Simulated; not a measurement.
# Quasiparticle gap of ZrSe2 (1T monolayer), part 2 of 2

How far does one-shot GW move the LDA gap of ZrSe2 (1T monolayer)?

LDA, then G0W0 on it, plane waves, PAW. Known limits of the many-body steps: finite bands, screening cutoff and k mesh; no spin-orbit coupling in G0W0; screening cutoff under 40 eV in some runs.

So far. Step 2 (Relaxation): The program's warnings for this run: xc potential rough in thin density. Step 3 (Bands along the symmetry lines): Over mesh and path the gap is 0.293 eV, from k = Γ to k = (0.500, 0.000, 0.000). The least direct gap found is 1.000 eV, at k = Γ. The program's warnings for this run: xc potential rough in thin density.

In doubt: masses and optical values from hybrid runs of this build are listed as unsure (in some of the runs), which bears on the screening that GW takes from such a start.

## Step 4: One-shot GW

G0W0 replaces the xc potential by a self-energy built once from the orbitals of the start. Levels are corrected in the window of bands that the input names, at points of the mesh.

This step: G0W0 on LDA, plane waves, PAW; PAW set soft_1.

The input, input.yaml:

```yaml
crystal:
  lattice:
    - [3.7183383315, 0.0, 0.0]
    - [-1.8591691658, 3.220175455, 0.0]
    - [0.0, 0.0, 29.4]
  atoms:
    - { symbol: Zr, position: [0.0, 0.0, 0.5] }
    - { symbol: Se, position: [0.3333333333, 0.6666666667, 0.5531124718] }
    - { symbol: Se, position: [0.6666666667, 0.3333333333, 0.4468875282] }
  periodic: [true, true, false]
kpoints:
  mp_grid: { grid: [6, 6, 1] }
hamiltonian:
  xc: lda
  pseudopotentials: { kind: paw, paw: { folder: soft_1 }, xc_functional: pbe }
scf:
  occupations: { method: fixed }
  convergence: { dr2_threshold: 1.0e-10 }
gw:
  n_empty_bands: 418
  ecut_chi: 65.0
  qp_bands: [v2, c2]
  qp_kpoints: band_edges
  screening: { model: contour_deformation }
```

The run is started by

```sh
> dft run input.yaml --threads 4 --pin off --max-ram 17510MiB --backend cpu --events-out ev --progress --plain --runs-dir out
```

Numbers of over 12 decimals in the logs are rounded to 6 here.

Log:

```text
[...]
Crystal: 3 atoms, lattice volume = 352.027 Å³
Basis set: ecut = 420 eV, 6879 PW (Γ)
Bands: 27, of which v1, the nominal top of the filled ones, is band 22 counted from 1 (21 counted from 0)
Symmetry: 12 space group operations
[...]
k-points: 7 of 36
[...]
SCF iter   1: F=—  HF=-14848.470619 eV  |F-HF|=—  |Δ(HF+E_count)|=         —  Δρ=1.79e-2  dr2=1.73e0  ethr=3.10e-3  ⟨swp⟩=6.7  Hψ=810  notcnv=0  defer=19
[...]
SCF iter  11: F=-14847.860887 eV  HF=-14847.860887 eV  |F-HF|=7.28e-12  |Δ(HF+E_count)|=  2.98e-10  Δρ=4.81e-8  dr2=6.16e-12  ethr=1.00e-12  ⟨swp⟩=16.1  Hψ=929  notcnv=0
SCF 1 converged in 11 iterations: F = -14847.860887 eV  dr2 = 6.16e-12
[...]
G₀W₀ screening: q 1/7
[... further progress lines ...]
SCF converged after 11 iterations
Free energy (F): -14847.860887 eV
[...]
Internal energy: -14847.860887 eV  (E = F + TS)
E sigma→0 (E₀):  -14847.860887 eV
Fermi energy:    -5.680429 eV
[...]
--- Band table (eV; the first three rows and the last of 7) ---
  k-point 0: bands = [... 18 lower, -8.3532, -6.9952, -5.6804, -5.6804, -4.6806, -4.6806, -4.0823, -1.1825, ... 1 higher]
  k-point 1: bands = [... 18 lower, -8.2252, -7.4275, -6.4987, -6.4258, -4.7280, -3.8512, -3.5615, -2.0406, ... 1 higher]
  k-point 2: bands = [... 18 lower, -8.5908, -8.1909, -6.9454, -6.8232, -5.2018, -3.2403, -2.9845, -1.3320, ... 1 higher]
  k-point 6: bands = [... 18 lower, -9.3428, -7.9468, -7.9468, -7.8035, -3.8800, -3.2685, -3.2685, -1.1538, ... 1 higher]
--- G₀W₀: contour deformation, 8 samples at zero and on the imaginary axis and 2 off it, 36 q-points, 418 empty bands' worth ---
  eigenvalues of the whole cell's RPA ε∞ on this k-mesh (on a slab, of 1 + 4πα/V) = 1.1707, 6.7102, 6.7102; static W/v taken at q = 0 is 0.366061
  bands read: the sum over 440 bands ends inside a degenerate multiplet in 2 slots, whose members it reads at an even weight; the widest, k=0: bands 440 to 441 (counted from 1) at 1/2 each
  gw.qp_kpoints: band_edges: 6 of 7 stored k-points solved, in 1 pass; an edge of the gap read off the rows below is read off those points alone
    valence top: of the k-points left out ik 6 came nearest to being solved in a further pass, in band 22 (counted from 1, as in the quasiparticle table): it holds the edge there only if its correction is more favourable than any solved in that band by at least 2.097 eV; those differ by 0.149 eV
    conduction bottom: of the k-points left out ik 6 came nearest to being solved in a further pass, in band 23 (counted from 1, as in the quasiparticle table): it holds the edge there only if its correction is more favourable than any solved in that band by at least 1.507 eV; those differ by 0.105 eV
    ik  band        ε_KS         Σx   Σc(E_QP)       V_xc       Z   E_QP_lin       E_QP  E_QP is
     0    21     -5.6804   -17.5687     1.3743   -16.1318  0.6881    -5.7432    -5.7430  root
     0    22     -5.6804   -17.5687     1.3743   -16.1318  0.6881    -5.7432    -5.7430  root
     0    23     -4.6806   -10.6785    -4.8480   -16.2911  0.6724    -3.8452    -3.9160  root
     0    24     -4.6806   -10.6785    -4.8480   -16.2911  0.6724    -3.8452    -3.9160  root
     1    21     -6.4987   -16.8530     1.8792   -14.7970  0.6741    -6.6776    -6.6754  root
     1    22     -6.4258   -16.8392     1.1543   -15.6483  0.6786    -6.4624    -6.4623  root
     1    23     -4.7280   -10.4240    -4.5965   -15.7350  0.6733    -3.9569    -4.0135  root
     1    24     -3.8512   -11.2754    -4.8523   -16.8482  0.6584    -3.0693    -3.1308  root
     2    21     -6.9454   -17.1678     2.0497   -14.9486  0.6596    -7.1171    -7.1149  root
     2    22     -6.8232   -17.2718     1.6960   -15.4477  0.6728    -6.9526    -6.9513  root
     2    23     -5.2018   -10.0981    -4.2382   -15.0044  0.6802    -4.4888    -4.5336  root
     2    24     -3.2403   -10.9673    -5.7211   -17.4765  0.6478    -2.3727    -2.4523  root
     3    21     -7.2953   -17.0889     2.2266   -14.6397  0.6557    -7.5222    -7.5178  root
     3    22     -6.7822   -17.5591     1.9285   -15.4588  0.6753    -6.9563    -6.9540  root
     3    23     -5.3870   -10.3066    -4.0428   -15.0093  0.6813    -4.6878    -4.7271  root
     3    24     -3.0479   -11.0895    -6.1662   -18.0948  0.6396    -2.1124    -2.2088  root
     4    21     -7.5642   -16.8849     1.7333   -15.0854  0.6568    -7.6307    -7.6304  root
     4    22     -6.5688   -17.3763     1.9571   -15.2535  0.6715    -6.7364    -6.7345  root
     4    23     -4.3789   -10.2217    -4.9913   -15.9362  0.6626    -3.5972    -3.6558  root
     4    24     -3.9542   -10.5685    -4.4580   -15.6862  0.6647    -3.2505    -3.2945  root
     5    21     -7.8858   -17.1840     2.1677   -14.8817  0.6488    -8.0216    -8.0204  root
     5    22     -7.2659   -17.2835     2.1923   -14.9055  0.6556    -7.4548    -7.4516  root
     5    23     -4.4894   -10.5348    -4.4634   -15.6659  0.6685    -3.7730    -3.8217  root
     5    24     -3.3401   -10.5566    -5.4363   -16.7428  0.6503    -2.5226    -2.5902  root
```

Run time: 2.3 min. Hardware: 4 threads of Arm Neoverse V2, shared host; peak memory 2.6 GiB.

This step gave:

```yaml
bands_summed: 440
plane_waves_in_the_screening_matrix: 465
q_points_in_the_mesh: 36
g0w0_gap_over_the_corrected_points: 1.016 eV
k_of_the_valence_top: 0, 0, 0
k_of_the_conduction_bottom: 0, -0.5, 0
starting_gap_on_the_mesh: 0.2934 eV
z_at_the_valence_top: 0.6881
z_at_the_conduction_bottom: 0.6813
least_direct_g0w0_gap_over_the_corrected_points: 1.827 eV
```

Over 6 of 7 irreducible mesh points the G0W0 gap is 1.016 eV, from k = Γ to k = (0.000, -0.500, 0.000). The LDA gap of this run on the mesh is 0.293 eV. The two states that bound the G0W0 gap lie that far apart at the start, so the correction of the gap is 1.016 − 0.293 = +0.723 eV. The start of this run differs from the step before in occupations.

Labels follow the order of the start: v1 is the top filled band, c1 the lowest empty one; levels that stay degenerate share a row, the window can cut a multiplet, doubted levels are not marked in this list, bands outside the window were not corrected, and the list may be a part of the corrected levels. The levels before and after the correction (eV, zero at the valence-band top of each column):

|  | conduction bottom | valence top |
| --- | --- | --- |
| Kohn-Sham | 0.29 | 0.00 |
| G0W0 | 1.02 | 0.00 |

|  | level | occupation | energy (eV) |
| --- | --- | --- | --- |
| Kohn-Sham | Γ v2-v1 | 2 | 0.000 |
| Kohn-Sham | Γ c1-c2 | 0 | 1.000 |
| Kohn-Sham | (0 -0.5 0) v2 | 2 | -1.615 |
| Kohn-Sham | (0 -0.5 0) v1 | 2 | -1.102 |
| Kohn-Sham | (0 -0.5 0) c1 | 0 | 0.293 |
| Kohn-Sham | (0 -0.5 0) c2 | 0 | 2.633 |
| G0W0 | Γ v2-v1 | 2 | 0.000 |
| G0W0 | Γ c1-c2 | 0 | 1.827 |
| G0W0 | (0 -0.5 0) v2 | 2 | -1.775 |
| G0W0 | (0 -0.5 0) v1 | 2 | -1.211 |
| G0W0 | (0 -0.5 0) c1 | 0 | 1.016 |
| G0W0 | (0 -0.5 0) c2 | 0 | 3.534 |

The parts of the quasiparticle energy for the two states that bound the G0W0 gap, in eV on the run's own scale (QP = start + Σx + Σc − Vxc, with Σc at the quasiparticle energy):

| edge | k | band | start | Σx | Σc | Vxc | Z | QP |
| --- | --- | --- | --- | --- | --- | --- | --- | --- |
| valence top | Γ | 21 | −5.680 | −17.569 | 1.374 | −16.132 | 0.688 | −5.743 |
| conduction bottom | (0.000, -0.500, 0.000) | 23 | −5.387 | −10.307 | −4.043 | −15.009 | 0.681 | −4.727 |

## Step 5: Spin-orbit coupling

This run has two-component orbitals with spin-orbit coupling.

This step: DFT, LDA with spin-orbit coupling, plane waves, PAW; PAW set soft_1.

The input, input.yaml:

```yaml
crystal:
  lattice:
    - [3.7183383315, 0.0, 0.0]
    - [-1.8591691658, 3.220175455, 0.0]
    - [0.0, 0.0, 29.4]
  atoms:
    - { symbol: Zr, position: [0.0, 0.0, 0.5] }
    - { symbol: Se, position: [0.3333333333, 0.6666666667, 0.5531124718] }
    - { symbol: Se, position: [0.6666666667, 0.3333333333, 0.4468875282] }
  periodic: [true, true, false]
kpoints:
  mp_grid: { grid: [6, 6, 1] }
  band_path:
    path: [[0.0, 0.0, 0.0], [0.5, 0.0, 0.0], [0.3333333333, 0.3333333333, 0.0]]
    npoints: 1
hamiltonian:
  xc: lda
  pseudopotentials: { kind: paw_fr, paw: { folder: soft_1 }, xc_functional: pbe }
scf:
  occupations: { method: fermi_dirac, width: 0.02 }
  n_extra_bands: 10
magnetization:
  noncollinear: true
  spin_orbit: true
output:
  eigenvalues: true
  forces: true
  stress: true
```

Log:

```text
[...]
non-collinear run that drives no moment, with spin-orbit: no starting moment large enough to seed its density (crystal.atoms[].spin), no starting occupations that ask for one, no magnetisation constraint and no magnetic field, so the semilocal B_xc is pinned to zero
Crystal: 3 atoms, lattice volume = 352.027 Å³
Basis set: ecut = 420 eV, 6879 PW (Γ)
Bands: 54, of which v1, the nominal top of the filled ones, is band 44 counted from 1 (43 counted from 0)
Symmetry: 12 space group operations + 12 with time reversal
[...]
k-points: 7 of 36
Projection manifold: j_resolved (fully-relativistic pseudo-atomic orbitals)
[...]
SCF iter   1: F=—  HF=-14849.603629 eV  |F-HF|=—  |Δ(HF+E_count)|=         —  Δρ=1.79e-2  dr2=1.74e0  dr2_m=0.00e0 (ungated)  ethr=3.10e-3  |M|=0.00e0 ∫|m|=0.00e0 μB  |m|>n=0.0e0 m-floor=0.0e0 τ_xc=0.0e0  β_m=0.30  ⟨swp⟩=14.6  Hψ=1236  notcnv=0
[...]
spin=Noncollinear: Resta preconditioning applied to the charge; magnetization (m_x, m_y, m_z) channels mix plain (no charge-response kernel on spin).
SCF iter   2: F=—  HF=-14849.158627 eV  |F-HF|=—  |Δ(HF+E_count)|=   4.45e-1  Δρ=9.90e-3  dr2=4.63e-1  dr2_m=0.00e0 (ungated)  ethr=3.10e-3  |M|=0.00e0 ∫|m|=0.00e0 μB  |m|>n=0.0e0 m-floor=0.0e0 τ_xc=0.0e0  β_m=0.44  ⟨swp⟩=3.1  Hψ=337  notcnv=0  defer=30
[...]
SCF iter   9: F=-14848.993249 eV  HF=-14848.993249 eV  |F-HF|=1.66e-8  |Δ(HF+E_count)|=   1.81e-8  Δρ=1.48e-6  dr2=2.84e-8  dr2_m=0.00e0 (ungated)  ethr=2.27e-10  |M|=0.00e0 ∫|m|=0.00e0 μB  |m|>n=0.0e0 m-floor=0.0e0 τ_xc=0.0e0  ⟨swp⟩=20.0  Hψ=1234  notcnv=0
SCF 1 converged in 9 iterations: F = -14848.993249 eV  dr2 = 2.84e-8
[...]
SCF converged after 9 iterations
Magnetization: |M| = 0.0000 μB,  M = (+0.0000, +0.0000, +0.0000) μB
Absolute magnetization: 0.0000 μB (∫|m|)
  site 0: m = (+0.0000, +0.0000, +0.0000) μB, |m| = 0.0000 μB  (R = 1.10 Å)
  site 1: m = (+0.0000, +0.0000, +0.0000) μB, |m| = 0.0000 μB  (R = 1.10 Å)
  site 2: m = (+0.0000, +0.0000, +0.0000) μB, |m| = 0.0000 μB  (R = 1.10 Å)
Free energy (F): -14848.993249 eV
[...]
Internal energy: -14848.992661 eV  (E = F + TS)
E sigma→0 (E₀):  -14848.992955 eV
Entropy (-TS):   -0.000588 eV (-0.196 meV/atom)
Fermi energy:    -5.459092 eV
[...]
--- Forces (eV/Å), atoms counted from 1 ---
  atom   1  Zr     0.00000000    -0.00000000     0.00000000
  atom   2  Se     0.00000000    -0.00000000     0.01182928
  atom   3  Se     0.00000000     0.00000000    -0.01182928
  max |Σ_I F_I| component: 3.47e-18 eV/Å
--- 2D stress c σ (N/m, compression-positive) ---
        0.012552       0.000000       0.000000
        0.000000       0.012552       0.000000
        0.000000       0.000000       0.000000
  P = ½ c Tr σ = 0.0126 N/m
--- Band table (eV; the first three rows and the last of 7) ---
  k-point 0: bands = [... 40 lower, -5.8178, -5.8178, -5.5137, -5.5137, -4.6813, -4.6813, -4.6715, -4.6715, ... 6 higher]
  k-point 1: bands = [... 40 lower, -6.5662, -6.5662, -6.3375, -6.3375, -4.7229, -4.7229, -3.8497, -3.8497, ... 6 higher]
  k-point 2: bands = [... 40 lower, -7.0205, -7.0205, -6.7455, -6.7455, -5.1962, -5.1962, -3.2397, -3.2397, ... 6 higher]
  k-point 6: bands = [... 40 lower, -7.9407, -7.9407, -7.7718, -7.7718, -3.8755, -3.8755, -3.3096, -3.3096, ... 6 higher]
```

It took 10 s on 4 threads; peak memory 1.4 GiB; 40 s of CPU time.

This step gave:

- gap: 0.1321 eV
- valence top at: Γ
- conduction bottom at: M
- least direct gap: 0.8324 eV
- cell height: 29.40 Å
- thickness between outer atoms: 3.123 Å
- ionisation potential (top face): 5.514 eV
- electron affinity (top face): 5.382 eV

Over mesh and listed points the gap is 0.132 eV, from k = Γ to k = (0.500, 0.000, 0.000). The least direct gap found is 0.832 eV, at k = Γ. LDA+SOC against LDA: 0.132 − 0.293 = −0.161 eV, with the same mesh, set of files (read in its fully relativistic form for the spin-orbit run) and cutoff, and both edges at the same k points. The spin-orbit run sees mesh and listed points alone, so its gap is an upper bound: the coupling can move an edge off these points, and the change over the zone, its sign included where it is small, is not known.

## Step 6: The runs together

Each gap is the least one over the points named; times are wall times on shared hosts, not benchmarks. A G0W0 time includes the run's own self-consistent start. Runs with listed points see these and the mesh alone, so an edge that moves elsewhere is missed. Rows marked * are further runs, not shown as steps, whose inputs differ from the G0W0 step on the same start in the columns given; solver thresholds can differ too. Symmetry makes (0.500, 0.000, 0.000) and (0.000, -0.500, 0.000) one point.

| level | mesh | files, cutoff | bands summed, screening | points | gap (eV) | valence top | conduction bottom | least direct gap (eV) | time |
| --- | --- | --- | --- | --- | --- | --- | --- | --- | --- |
| LDA | 6×6×1 | soft_1 PAW, 420 eV | - | mesh and path | 0.293 | Γ | (0.500, 0.000, 0.000) | 1.000 | 2.8 s |
| LDA+SOC | 6×6×1 | soft_1 PAW, 420 eV | - | mesh and listed points | 0.132 | Γ | (0.500, 0.000, 0.000) | 0.832 | 10 s |
| G0W0@LDA* | 6×6×1 | soft_1 PAW, 420 eV | 194, 36 eV | 6 of 7 irreducible mesh points | 0.924 | Γ | (0.000, -0.500, 0.000) | 1.708 | 32 s |
| G0W0@LDA | 6×6×1 | soft_1 PAW, 420 eV | 440, 65 eV | 6 of 7 irreducible mesh points | 1.016 | Γ | (0.000, -0.500, 0.000) | 1.827 | 2.3 min |

## Step 7: Results

| Quantity | Value |
| --- | --- |
| LDA gap over mesh and path | 0.293 eV, from k = Γ to k = (0.500, 0.000, 0.000) |
| G0W0@LDA gap over 6 of 7 irreducible mesh points | 1.016 eV, from k = Γ to k = (0.000, -0.500, 0.000) |
| LDA+SOC gap over mesh and listed points | 0.132 eV |
| GW settings | 6×6×1 mesh, 418 empty bands, screening to 65 eV, PAW set soft_1 files |
| known limits | finite bands, screening cutoff and k mesh; no spin-orbit coupling in G0W0; screening cutoff under 40 eV in some runs |

**Reading.** Over 6 of 7 irreducible mesh points the G0W0 gap is 1.016 eV, from k = Γ to k = (0.000, -0.500, 0.000). The LDA gap of this run on the mesh is 0.293 eV. The two states that bound the G0W0 gap lie that far apart at the start, so the correction of the gap is 1.016 − 0.293 = +0.723 eV. The valence state moves by −5.743 − (−5.680) = −0.063 eV and the conduction state by −4.727 − (−5.387) = +0.660 eV, on the run's own scale; with 194 bands the edge states move by +0.230 and +0.860 eV, so the split between the edges depends on the bands and cutoff. Both edges that LDA shows over mesh and path lie at k points where levels were corrected. Levels at other points were not corrected, so a lower G0W0 gap elsewhere in the zone is not ruled out. From 194 bands and 36 eV to 440 bands and 65 eV the gap moves by 1.016 − 0.924 = +0.092 eV; bands and screening cutoff rise together, so their parts are not told apart. Two runs can't test a law of convergence, so the limit is not known. G0W0 on other starts in this series, not shown as steps and not all at these settings: 1.461 eV on HSE06 (6×6×1, soft_1 PAW, 216 bands, 39 eV). LDA+SOC against LDA: 0.132 − 0.293 = −0.161 eV, with the same mesh, set of files (read in its fully relativistic form for the spin-orbit run) and cutoff, and both edges at the same k points. The spin-orbit run sees mesh and listed points alone, so its gap is an upper bound: the coupling can move an edge off these points, and the change over the zone, its sign included where it is small, is not known. What spin-orbit coupling does to the G0W0 levels was not computed, so no sum with the G0W0 gap is formed. The G0W0 runs are scalar-relativistic. No pair of G0W0 runs that differ in the mesh alone is shown (6×6×1 is a supercell whose nearest images lie 22 Å apart), so the error from the mesh is not known here. G0W0 is shown with one set of atomic data (soft_1 PAW), so the error from the files is not known here. A screening cutoff under 40 eV is crude: G0W0@LDA with 194 bands at 36 eV.

[Paths, hosts, dates, memory and timing lines, banners, echoed tables and standing remarks are left out of the program output.]

[Logs are printed without paths, hosts, clocks, repeated set-up lines and the standing remarks that a program may print on its own settings, such as how far it seeks lower states.]

[Runs of the session that timed out or met a known fault of the program may be left out.]

[Cells called generated may have been cut or substituted from an entry of the Crystallography Open Database or the Materials Project.]

[Hosts, paths, dates, database ids (printed as entryN), source tags and the programs' standing remarks are cut or masked in the printed files.]
